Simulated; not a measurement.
# SnPt (model cell, started as wurtzite): from the cell to its phonons, part 2 of 2

Wanted: phonon frequencies of SnPt (model cell, started as wurtzite) and what follows from them.

DFT LDA, scalar-relativistic, plane waves, PAW.

So far. Step 4 (Tight relaxation): The forces vanish by symmetry and the pressure is 0.000 GPa, within the tolerances set. The cell now holds 23.59 Å³/atom. Within 0.01 Å the structure now has space group P6_3/mmc, not the P6_3mc of the start. Step 5 (Zone-centre response): Before it was imposed, the acoustic sum rule was missed by 6.7e-5 eV/Å². Small misses are needed for a sound result but don't prove that mesh and cutoff are converged. The relaxed cell has a = 4.553, c = 5.256 Å (conventional setting).

The structure was built from a prototype and need not be the compound's stable phase.

## Step 6: Phonons on a q mesh

Stability and thermal properties need the whole zone. Linear response on a 2×2×2 q mesh gives force constants as far as a supercell of that size would.

input.yaml

```yaml
crystal:
  lattice:
    - [4.5527016667, 3.0308e-06, 0.0]
    - [-2.2763534581, 3.9427537838, 0.0]
    - [0.0, 0.0, 5.2561365379]
  atoms:
    - { symbol: Pt, position: [0.3333333333, 0.6666666667, -0.0625] }
    - { symbol: Pt, position: [0.6666666667, 0.3333333333, 0.4375] }
    - { symbol: Sn, position: [0.3333333333, 0.6666666667, 0.4375] }
    - { symbol: Sn, position: [0.6666666667, 0.3333333333, 0.9375] }
kpoints:
  mp_grid: { grid: [10, 10, 8] }
hamiltonian:
  xc: lda
scf:
  occupations: { method: methfessel_paxton, width: 0.15 }
output:
  eigenvalues: true
phonons:
  method: dfpt
  qmesh: [2, 2, 2]
  temperatures: { t_max: 1000, t_step: 50 }
  qpath:
    path:
      - [[0.0, 0.0, 0.0], [0.5, 0.0, 0.0], [0.33333333, 0.33333333, 0.0], [0.0, 0.0, 0.0], [0.0, 0.0, 0.5], [0.5, 0.0, 0.5], [0.33333333, 0.33333333, 0.5], [0.0, 0.0, 0.5]]
      - [[0.5, 0.0, 0.5], [0.5, 0.0, 0.0]]
      - [[0.33333333, 0.33333333, 0.5], [0.33333333, 0.33333333, 0.0]]
    npoints: 10
```

Launch:

```bash
> dft run input.yaml --threads 4 --pin off --max-ram 7168MiB --backend cpu --events-out ev --progress --plain --runs-dir out
```

Numbers of over 12 decimals in the logs are rounded to 6 here.

What it wrote:

```text
Warning: phonons: the dynamical matrix that this run interpolates holds no multipole term above the dipole-dipole one, and a site of this crystal is no centre of inversion, so its interpolated transverse optical and acoustic branches and sound speeds can stay off near Gamma, and the density of states and the thermodynamics with them. What a run solves at a wave vector of phonons.qpoints, Gamma apart, where the deck admits one, is free of this, and under fd what a larger phonons.supercell samples
[...]
Crystal: 4 atoms, lattice volume = 94.349 Å³
Basis set: ecut = 420 eV, 1847 PW (Γ), exchange–correlation on 64×64×80 points (8 copies of the dense FFT grid, shifted against one another)
Bands: 39, of which v1, the nominal top of the filled ones, is band 32 counted from 1 (31 counted from 0)
Symmetry: 24 space group operations
k-points: 70 of 800
[...]
SCF iter   1: F=—  HF=-36249.841095 eV  |F-HF|=—  |Δ(HF+E_count)|=         —  Δρ=7.74e-3  dr2=3.83e-2  ethr=1.77e-3  ⟨swp⟩=6.5  Hψ=10823  notcnv=0  defer=4
[...]
SCF iter   9: F=-36249.828173 eV  HF=-36249.828173 eV  |F-HF|=7.28e-12  |Δ(HF+E_count)|=  2.18e-11  S|Δr|=    0.00e0  Δρ=1.94e-8  dr2=3.37e-13  ethr=1.00e-12  ⟨swp⟩=10.8  Hψ=13774  notcnv=0
SCF 1 converged in 9 iterations: F = -36249.828173 eV  dr2 = 3.37e-13
[...]
SCF iter   4: F=-36249.828173 eV  HF=-36249.828173 eV  |F-HF|=1.46e-11  |Δ(HF+E_count)|=  1.46e-11  S|Δr|=    0.00e0  Δρ=9.58e-8  dr2=5.37e-12  ethr=1.00e-12  ⟨swp⟩=4.4  Hψ=7109  notcnv=0
SCF 2 converged in 4 iterations: F = -36249.828173 eV  dr2 = 5.37e-12
phonons: the bands overlap, so this run is a metal and interpolates without the dipole-dipole term. If the crystal is really an insulator or semiconductor, its LO-TO splitting is missing
NSCF: frozen V_eff on 70 k-points
WARN: eigensolver did not converge (k=27): 1 band(s) unlocked after 20 sweeps at ethr=2.15e-12 eV (storage-precision floor; scheduled 1.00e-12 eV) (lowest unlocked band 38, counted from 0; max residual 4.34e-6 eV among the unlocked bands, 4.34e-6 eV over every band; other slots of this pass that fall short are told together in one closing line; warning suppressed until the next SCF loop or pass starts)
WARN: eigensolver did not converge in 2 slots of this pass, the one above among them; of largest residual over every band (k=28): 1 band(s) unlocked (lowest unlocked band 38, counted from 0; max residual 1.06e-5 eV among the unlocked bands, 1.06e-5 eV over every band); of lowest unlocked band (k=27): band 38
[...]
DFPT response loops at q = (0, 0, 0) (fractional): preconditioner auto → Kerker (q_TF=auto, 2.557 Å⁻¹) (partly filled bands, converged f_vac=0.090); β = 1.00, the filter's whole step (`scf.mixing.beta` (0.50) is not read by the response loops under this deck's `scf.mixing.preconditioner`; to damp them name `kerker` or `kerker_dos`, under which they read `scf.mixing.beta`, and type it under 1.00, their step now; both keys bind the ground state too); Broyden in place of MSR1
[...]
SCF converged after 9 iterations
[...]
Free energy (F): -36249.828173 eV
[...]
Internal energy: -36249.825227 eV  (E = F + TS)
E sigma→0 (E₀):  -36249.827436 eV
Entropy (-TS):   -0.002946 eV (-0.736 meV/atom)
Fermi energy:    12.518347 eV
[...]
--- Band table (eV; the first three rows and the last of 70) ---
  k-point 0: bands = [... 28 lower, 10.0901, 10.0901, 11.9065, 14.1985, 14.1985, 14.6811, 15.7473, 17.7379, ... 3 higher]
  k-point 1: bands = [... 28 lower, 10.1023, 10.1023, 12.7922, 14.3252, 14.3252, 14.6647, 15.4001, 17.7437, ... 3 higher]
  k-point 2: bands = [... 28 lower, 10.1104, 10.1104, 14.3261, 14.6925, 14.6925, 14.7743, 14.9025, 17.4234, ... 3 higher]
  k-point 69: bands = [... 28 lower, 10.4071, 10.4071, 10.6546, 10.6546, 12.2586, 12.2586, 18.6018, 18.6018, ... 3 higher]
--- Phonons (Γ-DFPT): 4 representative perturbations + reference (Σ response iterations 12) ---
  ASR residual: 5.375e-5 → 0.000e0 eV/Å²; symmetrization residual: 1.316e-4 eV/Å²
  ASR residual per site (eV/Å²): 2.95e-5 2.95e-5 5.38e-5 5.38e-5
[...]
--- Phonons (arbitrary-q DFPT): 4 irreducible q on the 2×2×2 mesh ---
  q = [0.0000, 0.0000, 0.0000] (star 1, of the zone-centre solve; hermiticity 2.55e-5, symmetrization 4.35e-7): -73.59 -32.93 -32.93 -0.00 -0.00 -0.00 168.90 168.90 171.43 180.19 180.19 201.64
  q = [0.0000, 0.0000, -0.5000] (star 1, 4 solved perturbations in 660 linear systems a pass and spin channel, the states on 260 of 800 k-point pairs; hermiticity 1.53e-5, symmetrization 6.91e-7): -15.76 -15.76 -15.76 -15.76 108.17 108.17 172.43 172.43 175.55 175.55 175.55 175.55
[...]
sum rule: each row above includes the acoustic sum rule's correction from the zone centre's row sums; it moved no ω² by more than (0.35 cm⁻¹)²
  mesh force constants: q→R imaginary residual 3.50e-17; ASR residual 5.375e-5 → 0.000e0 eV/Å²; symmetrization residual 1.066e-14 eV/Å²
  interpolated dispersion: 93 rows × 12 modes
  density of states and harmonic sums: on the 16×16×12 q-mesh, interpolated from the force constants of a 2×2×2 supercell (no non-analytic term)
  largest difference from the sums on the solved wave vectors: F 3.19e-1 eV, S 4.17e-4 and C_V 9.96e-5 eV/K
  zero-point energy: 0.080680 eV/cell   skipped modes (ω ≤ 0): 291, of them read as no rigid motion or as one in doubt: 288 (1.240e0 modes/cell left out, lowest -73.59 cm⁻¹)   left out of the sums: 1.03e-1 of the cell's modes: C_V's classical limit lies that fraction below 3 k_B per atom; for a crystal, a wire or a layer, F and S can be off by more, and a phonons.interpolated_qmesh denser along its periods is the remedy for the sampling
```

Wall time 15 min (4 threads of Arm Neoverse N1, shared host); peak memory 2.4 GiB.

This step gave:

| Quantity | Value |
| --- | --- |
| sum-rule residual before enforcement | 5.38e-5 eV/Å² |
| lowest frequency on the path | -73.59 cm⁻¹ |
| highest frequency on the path or at a solved wavevector | 201.6 cm⁻¹ |
| lowest mode on the q mesh (acoustic modes at Γ apart) | -73.59 cm⁻¹ |

Frequencies (cm⁻¹) solved at each irreducible wavevector; negative means imaginary. Frequencies by wavevector, by row:

| q in reciprocal lattice units | star | mode 1 | mode 2 | mode 3 | mode 4 | mode 10 | mode 11 | mode 12 |
| --- | --- | --- | --- | --- | --- | --- | --- | --- |
| 0 0 0 | 1 | -73.6 | -32.9 | -32.9 | 0 | 180.2 | 180.2 | 201.6 |
| 0 0 -0.5 | 1 | -15.8 | -15.8 | -15.8 | -15.8 | 175.6 | 175.6 | 175.6 |
| 0 -0.5 0 | 3 | -52.9 | -38.4 | -20 | 20.5 | 173.4 | 182.8 | 191.1 |
| 0 -0.5 -0.5 | 3 | 17.9 | 17.9 | 93.3 | 93.3 | 165.6 | 178.2 | 178.2 |

Interpolated from a 2×2×2 q mesh. The phonon branches at the labelled points (cm⁻¹):

```
    point  branch 1  branch 2  branch 3  branch 4  branch 9  branch 10  branch 11  branch 12
        Γ       -74       -33       -33         0       171        180        180        202
  halfway       -66       -36        -2        15       171        176        177        198
        M       -53       -38       -20        20       155        173        183        191
  halfway       -49       -26       -22        30       158        175        184        190
        K       -38       -38        23        37       160        177        187        187
  halfway       -63       -31        -8        20       167        177        177        196
        Γ       -74       -33       -33         0       171        180        180        202
  halfway       -28       -28        -4        -4       171        179        179        192
        A       -16       -16       -16       -16       176        176        176        176
  halfway         6         6        60        60       171        171        177        177
        L        18        18        93        93       166        166        178        178
  halfway        26        26        96        96       168        168        178        178
        H        32        32        99        99       169        169        178        178
  halfway        14        14        68        68       170        170        177        177
        A       -16       -16       -16       -16       176        176        176        176
jump to L        18        18        93        93       166        166        178        178
  halfway       -28        24        57        70       159        171        180        186
        M       -53       -38       -20        20       155        173        183        191
jump to H        32        32        99        99       169        169        178        178
  halfway        26        36        64        64       162        174        183        183
        K       -38       -38        23        37       160        177        187        187
```

Tetrahedra on a 16×16×12 mesh, mean over bins of 5 cm-1. Interpolated from a 2×2×2 q mesh. The phonon density of states by wavenumber; read off at these points:

```csv
wavenumber (cm⁻¹),phonon density of states (1/cm⁻¹/cell)
-72,8.0e-4
-68,0.00392
-58,0.00714
-52,0.00976
-42,0.00948
-38,0.0154
-32,0.0390
-28,0.0317
-22,0.0303
-12,0.0209
-8,0.0186
2,0.0222
8,0.0284
18,0.0530
22,0.077
32,0.0381
38,0.0239
48,0.0249
52,0.0266
62,0.029
68,0.0322
78,0.0415
82,0.0506
92,0.0724
98,0.0855
108,0.0424
112,0
122,0
128,0
138,0.0365
142,0.0586
152,0.0635
158,0.0903
168,0.127
172,0.167
178,0.249
182,0.0913
188,0.0520
198,0.0198
202,0.00194
```

The partial phonon density of states has structure finer than the step of the table below, so its rows give means over 10 cm⁻¹, whole bins alone (the curve runs from -83.6 to 218 cm⁻¹). Peaks (cm⁻¹: height): Pt -32.4: 0.0254, 22.5: 0.0504, 88.8: 0.0703, 102.1: 0.0755, 174.1: 0.0662; Sn 22.5: 0.0315, 176.0: 0.176.

Phonopy on the run's constants, 15x15x11 mesh, Gaussian sigma 2.2 cm-1. Interpolated from a 2×2×2 q mesh. Partial phonon density of states against wavenumber; means over each step; values in 1/cm⁻¹/cell:

| wavenumber (cm⁻¹) | Pt | Sn |
| --- | --- | --- |
| -70 | 0.00162 | 0.00109 |
| -60 | 0.00478 | 0.00317 |
| -50 | 0.00563 | 0.00373 |
| -40 | 0.00813 | 0.00511 |
| -30 | 0.0232 | 0.0140 |
| -20 | 0.0179 | 0.0109 |
| -10 | 0.0121 | 0.00732 |
| 0 | 0.00584 | 0.00354 |
| 10 | 0.0191 | 0.0118 |
| 20 | 0.0436 | 0.0271 |
| 30 | 0.0345 | 0.0206 |
| 40 | 0.00961 | 0.00520 |
| 50 | 0.0175 | 0.00850 |
| 60 | 0.0216 | 0.00938 |
| 70 | 0.0250 | 0.00953 |
| 80 | 0.0292 | 0.00902 |
| 90 | 0.0587 | 0.0122 |
| 100 | 0.0690 | 0.00699 |
| 110 | 0.0228 | 9.1e-4 |
| 120 | 2.5e-5 | 4.8e-6 |
| 130 | 5.3e-4 | 0.00642 |
| 140 | 0.00650 | 0.0387 |
| 150 | 0.0145 | 0.0486 |
| 160 | 0.0366 | 0.0715 |
| 170 | 0.0522 | 0.101 |
| 180 | 0.0386 | 0.123 |
| 190 | 0.0163 | 0.0333 |
| 200 | 0.00482 | 0.00765 |
| 210 | 2.7e-5 | 4.0e-5 |

Symmetry leaves 4 wavevectors to solve. The lowest mode among them, the acoustic zeros apart, lies at Γ and is imaginary, 73.6i cm⁻¹, so the energy falls along it.

## Step 7: Another isotope

An isotope changes the mass and not the force constants, so no new electronic calculation is needed; the shifts show which modes move this element.

The same force constants with the mass of Sn changed from 118.710 to 123.905 u (phonopy, no LO-TO term). Both lists are sorted by frequency; levels can cross, so a row need not hold one and the same mode. Modes under 3 cm⁻¹ are left out. Isotope shifts, by row, the first 40 of 45 rows:

```
          q  rank  natural mass (cm⁻¹)  changed mass (cm⁻¹)
      0 0 0     1               -73.59               -72.95
      0 0 0     2               -32.93               -32.68
      0 0 0     3               -32.93               -32.68
      0 0 0     7                168.9                166.7
      0 0 0     8                168.9                166.7
      0 0 0     9                171.4                169.2
      0 0 0    10                180.2                177.7
      0 0 0    11                180.2                177.7
      0 0 0    12                201.6                199.1
   0 0 -0.5     1               -15.76               -15.63
   0 0 -0.5     2               -15.76               -15.63
   0 0 -0.5     3               -15.76               -15.63
   0 0 -0.5     4               -15.76               -15.63
   0 0 -0.5     5                108.2                108.1
   0 0 -0.5     6                108.2                108.1
   0 0 -0.5     7                172.4                168.8
   0 0 -0.5     8                172.4                168.8
   0 0 -0.5     9                175.6                173.2
   0 0 -0.5    10                175.6                173.2
   0 0 -0.5    11                175.6                173.2
   0 0 -0.5    12                175.6                173.2
   0 -0.5 0     1               -52.88               -52.42
   0 -0.5 0     2               -38.35               -38.02
   0 -0.5 0     3               -20.02               -19.86
   0 -0.5 0     4                 20.5                20.32
   0 -0.5 0     5                97.45                97.11
   0 -0.5 0     6                99.35                 99.2
   0 -0.5 0     7                145.1                142.2
   0 -0.5 0     8                154.3                151.6
   0 -0.5 0     9                155.3                153.3
   0 -0.5 0    10                173.4                171.2
   0 -0.5 0    11                182.8                180.4
   0 -0.5 0    12                191.1                188.8
0 -0.5 -0.5     1                17.94                17.78
0 -0.5 -0.5     2                17.94                17.78
0 -0.5 -0.5     3                93.26                93.03
0 -0.5 -0.5     4                93.26                93.03
0 -0.5 -0.5     5                105.9                105.7
0 -0.5 -0.5     6                105.9                105.7
0 -0.5 -0.5     7                144.4                141.9
```

A mode of this element alone would shift by -2.12 %. The highest zone-centre frequency without the field goes from 201.6 to 199.1 cm⁻¹ (-1.3 %).

## Step 8: Outcome

- space group after relaxation (within 0.01 Å): P6_3/mmc
- volume per atom: 23.6 Å³
- electronic character: no gap on this mesh
- highest optical mode at the zone centre (no LO-TO term): 202 cm⁻¹
- lowest optical zone-centre mode: -73.6 cm⁻¹
- lowest mode on the q mesh (acoustic modes at Γ apart): -73.6 cm⁻¹
- highest frequency on the path or at a solved wavevector: 202 cm⁻¹
- imaginary modes on the 2×2×2 q mesh: yes

Modes are clearly imaginary (beyond 10i cm⁻¹) at 3 of the 4 irreducible wavevectors, most at Γ (73.6i cm⁻¹), so this structure is not a minimum of the energy. The optical modes at Γ span -74 to 202 cm⁻¹ (negative means imaginary). The relaxed cell left the space group of the starting entry, even within 0.1 Å, so it may not be the phase that the entry, or a measurement on it, describes. With no gap, or one that is small against the smearing, the frequencies hang on the k mesh and the smearing, most of all near Kohn anomalies. Spin-orbit coupling is left out, which can matter for the heavy elements here. A phonon run warned that its eigensolver left some bands unconverged in a pass. The starting cell was built on a prototype and not taken from a measurement, so the phase need not exist. These are harmonic frequencies at zero temperature: anharmonic shifts, linewidths and thermal expansion are left out.

[Logs are printed without paths, hosts, clocks, repeated set-up lines and the standing remarks that a program may print on its own settings, such as how far it seeks lower states.]

[Hosts, paths, dates, database ids (printed as entryN), source tags and the programs' standing remarks are cut or masked in the printed files.]
